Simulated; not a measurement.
## The 1T-HfSSe bilayer (AA) between two gates

How do the bands of the 1T-HfSSe bilayer (AA) follow a displacement field between two gates?

Main program and level: unnamed code; plane-wave DFT, PBE-D3(BJ), built-in PAW.

## (1) Set-up

The cell holds 6 atoms: 2 Se, 2 Hf and 2 S. Cell: a = 3.700 Å, b = 3.700 Å, c = 50.574 Å, α = 90.0°, β = 90.0°, γ = 120.0°. Regions: layer 1: 1T-HfSSe, 3 atoms (1 Se, 1 Hf and 1 S); layer 2: 1T-HfSSe, 3 atoms (1 Se, 1 Hf and 1 S). Vacuum lies along c.

## (2) Relaxation

The starting cell is a guess, so the in-plane lattice and the atoms are relaxed first, with the slab cut off from its images along the normal.

The input, input.yaml:

```yaml
crystal:
  lattice:
    - [3.7, 0.0, 0.0]
    - [-1.85, 3.204293994, 0.0]
    - [0.0, 0.0, 50.5742431526]
  atoms:
    - { symbol: Se, position: [0.6666666667, 0.3333333333, 0.4033673809] }
    - { symbol: Hf, position: [0.0, 0.0, 0.4390063272] }
    - { symbol: S, position: [0.3333333333, 0.6666666667, 0.469846311] }
    - { symbol: Se, position: [0.6666666667, 0.3333333333, 0.530153689] }
    - { symbol: Hf, position: [0.0, 0.0, 0.5657926353] }
    - { symbol: S, position: [0.3333333333, 0.6666666667, 0.5966326191] }
  periodic: [true, true, false]
kpoints:
  mp_grid: { grid: [12, 12, 1] }
hamiltonian:
  xc: pbe
  dispersion: d3bj
scf:
  occupations: { method: fermi_dirac, width: 0.05 }
  convergence: { dr2_threshold: 1.0e-09 }
relax:
  f_tol: 0.004
  max_steps: 90
  cell: {}
output:
  write_potential: true
  write_density: true
  volumetric_format: npy
```

On the command line:

```bash
> dft run input.yaml --threads 4 --pin off --max-ram 8192MiB --backend cpu --events-out ev --progress --plain --runs-dir out
```

Numbers of over 12 decimals in the logs are rounded to 6 here.

Log:

```text
Warning: relax.cell: scf.convergence.dr2_threshold = 1e-9 eV is looser than the 1.53444564969e-10 eV advised for a relaxation that steers and ends on the stress (1e-10 eV for each atom of the cell: 6, times the square of relax.cell.stress_2d_tol = 0.05 N/m over 19.8 Å (the atoms' height at the walk's start and 5 Å past either face), 2.529e-2 GPa, over a crystal's default 0.05). What an SCF threshold leaves in a stress goes as its square root, and in the free energy as the threshold itself, and one threshold admits the most on a small cell: [figures from the program's tests cut] Set scf.convergence.dr2_threshold to 1.53444564969e-10 eV or tighter. [rest of the remark cut]
Engine: dft, aarch64-unknown-linux-gnu
Pseudopotentials: kind: paw
Pseudopotential: Se, paw, valence charge 16, recommended cutoff 420 eV (normal), Se.paw
Pseudopotential: Hf, paw, valence charge 26, recommended cutoff 420 eV (normal), Hf.paw
Pseudopotential: S, paw, valence charge 6, recommended cutoff 420 eV (normal), S.paw
Functional definition: PBE
  parameter kappa = 0.804
  parameter beta = 0.066725
  exchange = pbe_x(kappa = kappa, mu = beta*pi^2/3)
  correlation = pbe_c(beta = beta)
Crystal: 6 atoms, lattice volume = 599.603 Å³
Basis set: ecut = 420 eV, 11773 PW (Γ), exchange–correlation on 50×50×720 points (8 copies of the dense FFT grid, shifted against one another)
Bands: 58, of which v1, the nominal top of the filled ones, is band 48 counted from 1 (47 counted from 0)
Symmetry: 6 space group operations
Space group: P3m1 (ITA 156), of the structure as read, at distance tolerance 8.4e-5 Å
k-points: 19 of 144 (time reversal used)
Non-local potential: Se, projectors of the file, l = 0: 2, l = 1: 2, l = 2: 3, l = 3: 1
Non-local potential: Hf, projectors of the file, l = 0: 3, l = 1: 2, l = 2: 2, l = 3: 3
Non-local potential: S, projectors of the file, l = 0: 2, l = 1: 2, l = 2: 2
PAW form: soft (Blöchl's): semilocal exchange-correlation on the pseudo side does not see the compensation charge
PAW one-centre angular grid: Se, 590 points (default); XC on 64 Gauss nodes
PAW one-centre angular grid: Hf, 590 points (default); XC on 64 Gauss nodes
PAW one-centre angular grid: S, 110 points (default); XC on 64 Gauss nodes
Initial density: superposition of atomic densities (neutral atoms: chi_scale 0, normalization atom), corrected by the library's trained network
Initial wavefunctions: pseudopotential atomic-orbital guess
Functional: x = pbe(κ = 0.804, μ = 0.219515), c = pbe(β = 0.066725)
SCF iter   1: F=—  HF=-44194.800446 eV  |F-HF|=—  |Δ(HF+E_count)|=         —  Δρ=1.16e-3  dr2=1.01e-1  ethr=1.77e-3  ⟨swp⟩=11.0  Hψ=5596  notcnv=0  defer=14
preconditioner: auto → LDOS  [insulator: Δε(μ)=0.123 eV  Ē_g=11.771 eV  σ=0.050 eV  W_gap=0.52  n_scr=74 (ndim 8)  ℏωp=11.7 eV  f_vac=0.741  D(μ)=0.33/eV (n_scr^D=4)  ε∞_Penn≈2.0  β→1.0]
SCF iter   2: F=—  HF=-44194.892899 eV  |F-HF|=—  |Δ(HF+E_count)|=   9.25e-2  Δρ=3.97e-3  dr2=1.25e0  ethr=1.05e-4  ⟨swp⟩=4.1  Hψ=2554  notcnv=0  defer=71
SCF iter   3: F=—  HF=-44194.801856 eV  |F-HF|=—  |Δ(HF+E_count)|=   9.10e-2  Δρ=1.20e-3  dr2=4.58e-2  ethr=1.05e-4  ⟨swp⟩=4.0  Hψ=2303  notcnv=0  defer=71
SCF iter   4: F=—  HF=-44194.795169 eV  |F-HF|=—  |Δ(HF+E_count)|=   6.69e-3  Δρ=2.09e-4  dr2=2.20e-3  ethr=4.77e-5  ⟨swp⟩=2.4  Hψ=1620  notcnv=0  defer=71
SCF iter   5: F=—  HF=-44194.795243 eV  |F-HF|=—  |Δ(HF+E_count)|=   7.40e-5  Δρ=1.03e-4  dr2=3.43e-4  ethr=2.29e-6  ⟨swp⟩=3.0  Hψ=1877  notcnv=0  defer=71
SCF iter   6: F=—  HF=-44194.795213 eV  |F-HF|=—  |Δ(HF+E_count)|=   3.07e-5  Δρ=3.70e-5  dr2=4.04e-5  ethr=3.57e-7  ⟨swp⟩=2.8  Hψ=1837  notcnv=0  defer=71
SCF iter   7: F=—  HF=-44194.795226 eV  |F-HF|=—  |Δ(HF+E_count)|=   1.37e-5  Δρ=2.19e-5  dr2=1.75e-5  ethr=4.21e-8  ⟨swp⟩=3.0  Hψ=1863  notcnv=0  defer=71
SCF iter   8: F=—  HF=-44194.795230 eV  |F-HF|=—  |Δ(HF+E_count)|=   3.93e-6  Δρ=9.21e-6  dr2=2.29e-6  ethr=1.82e-8  ⟨swp⟩=2.4  Hψ=1393  notcnv=0  defer=71
SCF iter   9: F=—  HF=-44194.795285 eV  |F-HF|=—  |Δ(HF+E_count)|=   5.48e-5  Δρ=3.29e-6  dr2=6.77e-7  ethr=2.38e-9  ⟨swp⟩=2.8  Hψ=1709  notcnv=0  defer=71
SCF iter  10: F=—  HF=-44194.795285 eV  |F-HF|=—  |Δ(HF+E_count)|=   6.88e-8  Δρ=2.38e-6  dr2=2.00e-7  ethr=7.06e-10  ⟨swp⟩=2.9  Hψ=1559  notcnv=0  defer=71
SCF iter  11: F=—  HF=-44194.795285 eV  |F-HF|=—  |Δ(HF+E_count)|=   8.85e-8  Δρ=6.84e-7  dr2=7.56e-9  ethr=2.08e-10  ⟨swp⟩=2.9  Hψ=1646  notcnv=0  defer=71
SCF iter  12: F=-44194.795285 eV  HF=-44194.795285 eV  |F-HF|=3.16e-9  |Δ(HF+E_count)|=   2.12e-9  Δρ=3.90e-7  dr2=7.70e-10  ethr=1.04e-12  ⟨swp⟩=9.8  Hψ=9707  notcnv=0
SCF 1 converged in 12 iterations: F = -44194.795285 eV  dr2 = 7.70e-10
  greatest PAW one-centre occupation: 1.000 electrons in one spin orbital (limit 2), on the Se atom at site 3 (counted from 0), in its partial waves of l = 2
relax step   1: F+E_penalty+E_count = -44194.79528507 eV  Δ(F+E_penalty+E_count) = +0.000e0 eV  max|allowed force component| = 1.808e0 eV/Å  Δτ_max = 0.0000 Å  P = -8.134 N/m  Ω = 599.603 Å³  fix = [c, alpha, beta]  reactions: c +0.000 N/m  (12 SCF iters, accepted)
Crystal: 6 atoms, lattice volume = 591.965 Å³
Basis set: ecut = 420 eV, 11557 PW (Γ), exchange–correlation on 50×50×720 points (8 copies of the dense FFT grid, shifted against one another)
Initial density: handed on by an earlier stage of this run
Initial wavefunctions: those handed on with the density
iter 1 solved again at ethr=5.52e-4 eV; its pass at ethr=3.10e-3 eV (dr2=5.30e-1 eV) is discarded
SCF iter   1: F=—  HF=-44195.528535 eV  |F-HF|=—  |Δ(HF+E_count)|=         —  Δρ=5.10e-3  dr2=5.70e-1  ethr=5.52e-4  ⟨swp⟩=3.1  Hψ=6498  notcnv=0
preconditioner: auto → Resta (q_TF=auto, 2.015 Å⁻¹)  ε∞=2.0  [insulator: Δε(μ)=0.589 eV  Ē_g=12.085 eV  σ=0.050 eV  W_gap=0.99  n_scr=74 (ndim 8)  ℏωp=11.8 eV  f_vac=0.749  D(μ)=0.01/eV (n_scr^D=0)  ε∞_Penn≈2.0  vacuum switching on, ρ_ref=1.1e-2 e/Å³]
SCF iter   2: F=—  HF=-44195.433688 eV  |F-HF|=—  |Δ(HF+E_count)|=   9.48e-2  Δρ=2.76e-3  dr2=1.19e-1  ethr=5.52e-4  ⟨swp⟩=4.6  Hψ=2353  notcnv=0
SCF iter   3: F=—  HF=-44195.409251 eV  |F-HF|=—  |Δ(HF+E_count)|=   2.44e-2  Δρ=1.17e-3  dr2=1.49e-2  ethr=1.23e-4  ⟨swp⟩=3.8  Hψ=1968  notcnv=0  defer=12
SCF iter   4: F=—  HF=-44195.410267 eV  |F-HF|=—  |Δ(HF+E_count)|=   1.02e-3  Δρ=7.73e-4  dr2=1.99e-2  ethr=1.55e-5  ⟨swp⟩=3.4  Hψ=2493  notcnv=0  defer=64
SCF iter   5: F=—  HF=-44195.408085 eV  |F-HF|=—  |Δ(HF+E_count)|=   2.18e-3  Δρ=2.79e-4  dr2=3.51e-4  ethr=1.55e-5  ⟨swp⟩=2.5  Hψ=1477  notcnv=0  defer=71
[...]
SCF iter  10: F=—  HF=-44195.456372 eV  |F-HF|=—  |Δ(HF+E_count)|=   5.07e-5  Δρ=4.25e-6  dr2=2.12e-7  ethr=8.77e-9  ⟨swp⟩=2.9  Hψ=2096  notcnv=0  defer=46
SCF iter  11: F=—  HF=-44195.456372 eV  |F-HF|=—  |Δ(HF+E_count)|=   3.33e-9  Δρ=2.05e-6  dr2=2.26e-8  ethr=2.20e-10  ⟨swp⟩=3.6  Hψ=2515  notcnv=0  defer=46
SCF iter  12: F=—  HF=-44195.456372 eV  |F-HF|=—  |Δ(HF+E_count)|=   1.10e-8  Δρ=9.27e-7  dr2=4.60e-9  ethr=2.36e-11  ⟨swp⟩=3.1  Hψ=2321  notcnv=0  defer=46
SCF iter  13: F=—  HF=-44195.456372 eV  |F-HF|=—  |Δ(HF+E_count)|=   6.03e-9  Δρ=4.96e-7  dr2=8.02e-9  ethr=1.04e-12  ⟨swp⟩=11.9  Hψ=8543  notcnv=0
SCF iter  14: F=-44195.456372 eV  HF=-44195.456372 eV  |F-HF|=9.02e-10  |Δ(HF+E_count)|=  8.95e-10  Δρ=1.33e-7  dr2=1.19e-10  ethr=1.04e-12  ⟨swp⟩=8.3  Hψ=7570  notcnv=0
SCF 3 converged in 14 iterations: F = -44195.456372 eV  dr2 = 1.19e-10
relax step   3: F+E_penalty+E_count = -44195.45637237 eV  Δ(F+E_penalty+E_count) = -4.818e-2 eV  max|allowed force component| = 4.322e-2 eV/Å  Δτ_max = 0.1934 Å  P = -0.320 N/m  Ω = 589.905 Å³  energy of the carried Pulay correction = +2.824e-4 eV  fix = [c, alpha, beta]  reactions: c -0.000 N/m  (14 SCF iters, accepted)
[...]
relax step   4: F+E_penalty+E_count = -44195.45075452 eV  Δ(F+E_penalty+E_count) = +5.618e-3 eV  max|allowed force component| = 1.048e-1 eV/Å  Δτ_max = 0.1498 Å  P = +0.153 N/m  Ω = 588.466 Å³  energy of the carried Pulay correction = +3.247e-4 eV  fix = [c, alpha, beta]  (14 SCF iters, rejected (line search))
[...]
relax step   5: F+E_penalty+E_count = -44195.46002442 eV  Δ(F+E_penalty+E_count) = -3.652e-3 eV  max|allowed force component| = 1.125e-2 eV/Å  Δτ_max = 0.0505 Å  P = +0.009 N/m  Ω = 589.278 Å³  energy of the carried Pulay correction = +3.008e-4 eV  fix = [c, alpha, beta]  reactions: c +0.000 N/m  (13 SCF iters, accepted)
[...]
relax step   6: F+E_penalty+E_count = -44195.46026863 eV  Δ(F+E_penalty+E_count) = -2.442e-4 eV  max|allowed force component| = 1.989e-3 eV/Å  Δτ_max = 0.0129 Å  P = -0.004 N/m  Ω = 589.253 Å³  energy of the carried Pulay correction = +3.016e-4 eV  fix = [c, alpha, beta]  reactions: c -0.000 N/m  (10 SCF iters, accepted)
Initial wavefunctions: pseudopotential atomic-orbital guess (no wavefunctions were taken with the density)
iter 1 solved again at ethr=1.81e-7 eV; its pass at ethr=3.10e-3 eV (dr2=1.74e-4 eV) is discarded
SCF iter   1: F=—  HF=-44195.459852 eV  |F-HF|=—  |Δ(HF+E_count)|=         —  Δρ=7.99e-6  dr2=7.23e-8  ethr=1.81e-7  ⟨swp⟩=5.9  Hψ=11144  notcnv=0
eigensolver tolerance schedule: the retry pair's looser diagonalisation over-reported the residual by 2402.71 of it (diagonalisation noise at 0.16 of the residual, at the tolerance the schedule requests for it); recorded, not acted on — ethr = c·dr2/N_el stays at c = 1.0e-1
preconditioner: auto → Resta (q_TF=auto, 2.016 Å⁻¹)  ε∞=2.0  [insulator: Δε(μ)=0.642 eV  Ē_g=12.057 eV  σ=0.050 eV  W_gap=1.00  n_scr=74 (ndim 8)  ℏωp=11.8 eV  f_vac=0.755  D(μ)=0.00/eV (n_scr^D=0)  ε∞_Penn≈2.0  vacuum switching on, ρ_ref=1.1e-2 e/Å³]
SCF iter   2: F=—  HF=-44195.459914 eV  |F-HF|=—  |Δ(HF+E_count)|=   6.18e-5  Δρ=4.76e-6  dr2=5.05e-8  ethr=7.53e-11  ⟨swp⟩=5.1  Hψ=3969  notcnv=0
SCF iter   3: F=—  HF=-44195.459914 eV  |F-HF|=—  |Δ(HF+E_count)|=   9.14e-9  Δρ=2.35e-6  dr2=7.56e-9  ethr=5.26e-11  ⟨swp⟩=2.4  Hψ=2078  notcnv=0
SCF iter   4: F=—  HF=-44195.459914 eV  |F-HF|=—  |Δ(HF+E_count)|=   1.06e-8  Δρ=1.09e-6  dr2=8.60e-9  ethr=7.87e-12  ⟨swp⟩=2.9  Hψ=2201  notcnv=0
SCF iter   5: F=-44195.459914 eV  HF=-44195.459914 eV  |F-HF|=5.09e-11  |Δ(HF+E_count)|=  6.98e-10  Δρ=4.12e-7  dr2=8.91e-10  ethr=1.04e-12  ⟨swp⟩=14.7  Hψ=9582  notcnv=0
SCF 7 converged in 5 iterations: F = -44195.459914 eV  dr2 = 8.91e-10
relax step   7: F+E_penalty+E_count = -44195.45991419 eV  Δ(F+E_penalty+E_count) = +3.544e-4 eV  max|allowed force component| = 1.956e-3 eV/Å  Δτ_max = 0.0000 Å  P = +0.000 N/m  Ω = 589.253 Å³  fix = [c, alpha, beta]  reactions: c +0.000 N/m  stress off target by 2.92e-4 N/m on what of the cell is left free  SCF on the basis re-selected at this cell (its energy is not comparable with the rows above)  (5 SCF iters)
basis re-selected at this cell: Δ(F+E_penalty+E_count) = +3.544e-4 eV, ΔP = +0.004 N/m vs the last step (what re-selecting the basis moved, of the pressure what is left beyond the Pulay correction that the steps carried, after the strain that the cell walked since its last selection, with what the two solves' SCF thresholds leave and, on support functions, any second-order correction that the steps lacked; it is no m [...]
WARN: The output density's exchange-correlation potential varies sharply where the density is thin. Do not read a vacuum level from v_tot or v_xc, or from such a field of the output density. On a cell that repeats whose density bears no net charge and no dipole along the vacuum's axis use v_es (v_loc + v_h of the components); under efield.dipole_correction with no amplitude use v_es + v_field, which holds any externa [...]
SCF converged after 5 iterations
Free energy (F): -44195.459914 eV
Harris-Foulkes:  -44195.459914 eV  (|F-HF|=5.09e-11)
Internal energy: -44195.459841 eV  (E = F + TS)
E sigma→0 (E₀):  -44195.459878 eV
Entropy (-TS):   -0.000073 eV (-0.012 meV/atom)
Fermi energy:    -5.397098 eV
--- Per-component energies (eV) ---
  E_band       = -2612.129270
  E_kinetic    = 1293.259682
  E_local      = -662748.023512  (includes V_loc(G=0)·N_el)
  E_nonlocal   = -3623.379836
  E_hartree    = 330044.862872
  E_xc         = -1002.835521
  E_vxc        = -903.667710  (∫ρ·V_xc dr)
  E_paw        = -18875.791007  (= ΣΔE_a)
  E_vpaw       = 3279.948686  (= ΣTr[D̂ρ^β])
  E_aug_tail   = -0.001158  (compensation charges beyond the density's cutoff)
  E_ewald      = 310718.232938
  E_disp       = -1.784301  (pairwise vdW)
  E_smearing   = -0.000073  (= −TS)
  E_closure    = 0.000000  (closes the sum)
  Σ components = -44195.459914   (vs F -44195.459914, Δ=0.00e0)
--- Forces (eV/Å), atoms counted from 1 ---
  atom   1  Se     0.00000000    -0.00000000     0.00064598
  atom   2  Hf    -0.00000000     0.00000000     0.00127826
  atom   3  S      0.00000000     0.00000000     0.00070607
  atom   4  Se     0.00000000    -0.00000000    -0.00056779
  atom   5  Hf     0.00000000     0.00000000    -0.00195428
  atom   6  S     -0.00000000     0.00000000    -0.00009857
  max |Σ_I F_I| component: 9.67e-6 eV/Å
--- 2D stress c σ (N/m, compression-positive) ---
        0.000292      -0.000000      -0.000000
       -0.000000       0.000292      -0.000000
       -0.000000      -0.000000       0.000000
  P = ½ c Tr σ = 0.0003 N/m
--- Band table (eV; the first three rows and the last of 19) ---
  k-point 0: bands = [... 44 lower, -5.7846, -5.7846, -5.6919, -5.6919, -4.1332, -4.1332, -4.1083, -4.1083, ... 6 higher]
  k-point 1: bands = [... 44 lower, -6.3135, -6.2032, -6.0204, -5.9147, -4.1117, -4.0854, -3.8612, -3.8358, ... 6 higher]
  k-point 2: bands = [... 44 lower, -6.8046, -6.4271, -6.3115, -6.2670, -4.2948, -4.2813, -3.3415, -3.3295, ... 6 higher]
  k-point 18: bands = [... 44 lower, -7.9119, -7.9046, -7.7984, -7.7935, -3.3954, -3.3236, -2.9145, -2.7495, ... 6 higher]
  the weakly bound empty levels are not read free of the cell's end (no_gap_told)
--- Relaxed structure (6 steps of the walk, 5 accepted, 1 SCFs on fresh bases) ---
  F+E_penalty+E_count = -44195.45991419 eV   max|allowed force component| = 1.956e-3 eV/Å   (the final SCF, on the basis selected at the relaxed cell)
  cell:  # Å, volume = 589.2529 Å³
    - [3.667928, 0.0, 0]
    - [-1.833964, 3.176519, 0]
    - [0, 0, 50.5742431526]
  atoms:
    - { symbol: Se, position: [0.666667, 0.333333, 0.411051] }
    - { symbol: Hf, position: [0, 0, 0.443423] }
    - { symbol: S, position: [0.333333, 0.666667, 0.471147] }
    - { symbol: Se, position: [0.666667, 0.333333, 0.528930] }
    - { symbol: Hf, position: [0, 0, 0.561232] }
    - { symbol: S, position: [0.333333, 0.666667, 0.589016] }
```

Run time: 2.8 min. Hardware: 4 threads of Arm Neoverse V1, shared host; peak memory 1.3 GiB.

Step by step:

| step | energy less that of the first step (eV) | largest force component (eV/Å) | volume (Å³) |
| --- | --- | --- | --- |
| 1 | 0.0000 | 1.8077 | 599.60 |
| 2 | -0.6129 | 0.4075 | 591.97 |
| 3 | -0.6611 | 0.0432 | 589.90 |
| 4 | -0.6555 | 0.1048 | 588.47 |
| 5 | -0.6647 | 0.0112 | 589.28 |
| 6 | -0.6650 | 0.0020 | 589.25 |
| 7* | -0.6646 | 0.0020 | 589.25 |

Relaxation steps marked * repeat the geometry before them on a plane-wave basis chosen anew for their cell, so energy and pressure can jump there. Relaxation step 4 was tried and not accepted.

The run keeps the 6 symmetry operations that it works with, so distortions that break them were not tested.

| cell as run | before | after | change |
| --- | --- | --- | --- |
| a (Å) | 3.700 | 3.668 | -0.9 % |
| b (Å) | 3.700 | 3.668 | -0.9 % |

The atoms that moved most (Å, along periodic axes as changes of fractional coordinates times the final cell, across vacuum about the mean position):

| atom | dx | dy | dz | length |
| --- | --- | --- | --- | --- |
| Se1 | 0.000 | 0.000 | 0.389 | 0.389 |
| S6 | 0.000 | 0.000 | -0.385 | 0.385 |
| Hf5 | 0.000 | 0.000 | -0.231 | 0.231 |
| Hf2 | 0.000 | 0.000 | 0.223 | 0.223 |
| S3 | 0.000 | 0.000 | 0.066 | 0.066 |
| Se4 | 0.000 | 0.000 | -0.062 | 0.062 |

Final coordinates:

```xyz
6
Lattice="3.6679 0.0000 0.0000 -1.8340 3.1765 0.0000 0.0000 0.0000 50.5742" Properties=species:S:1:pos:R:3
Se    1.8340    1.0588   20.7886
Hf    0.0000    0.0000   22.4258
S     0.0000    2.1177   23.8279
Se    1.8340    1.0588   26.7502
Hf    0.0000    0.0000   28.3839
S     0.0000    2.1177   29.7891
```

The lattice constant a goes from 3.700 to 3.668 Å.

(Part 1 of 3 ends here.)

[Logs are printed without paths, hosts, clocks, repeated set-up lines and the standing remarks that a program may print on its own settings, such as how far it seeks lower states.]

[Hosts, paths, dates, database ids (printed as entryN), source tags and the programs' standing remarks are cut or masked in the printed files.]

[Maps of the electrostatic potential energy from the program leave out the sawtooth potential of an applied field or a dipole correction, so their vacuum need not be flat; planar profiles and work functions include it.]
